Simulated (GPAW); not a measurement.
Records of electronic-structure calculations.

### Quasiparticle gap of SbP (buckled honeycomb monolayer) in GPAW

The cell holds 2 atoms: 1 P and 1 Sb. Its edges and angles: a = 3.727 Å, b = 3.727 Å, c = 12.300 Å, α = 90.0°, β = 90.0°, γ = 120.0°. Vacuum lies along c.

| Property | Result |
| --- | --- |
| method | DFT, PBE, plane waves, PAW (and 1 further level or step) |
| program | GPAW 26.7.0 |
| settings of one run | cutoff 550 eV, GPAW PAW setups 1.2.1 data release, 9×9×1 k-mesh |
| cost | 4 runs, 3.9 min in all on 4 MPI ranks of Arm Neoverse V1, shared host (the runs of this entry) |
| notes | Values taken over the cell’s volume include its vacuum. The start is a generated structure, not a measured one. Limits: no spin-orbit coupling. Bands and cutoff are finite, so the gap is not at the basis limit. The miss can reach some tenths of an eV and take either sign; the mesh is an error of its own. |
| PBE gap | 1.74 eV, indirect |
| G0W0 gap on the mesh | 2.64 eV |
| GW settings | 9×9×1 mesh, 111 bands, screening to 48 eV, full frequency, Hilbert transform |
| known limits | not at the basis limit; no spin-orbit coupling |

G0W0 moves the gap on the mesh from 1.74 eV to 2.64 eV (+0.91 eV), with Z of 0.74 and 0.75 at the edges. Only 2 of the mesh's irreducible points were corrected, so a valley elsewhere could overtake.

[Runs of the session that timed out or met a known fault of the program may be left out.]

[Hosts, paths, dates, database ids (printed as entryN), source tags and the programs' standing remarks are cut or masked in the printed files.]
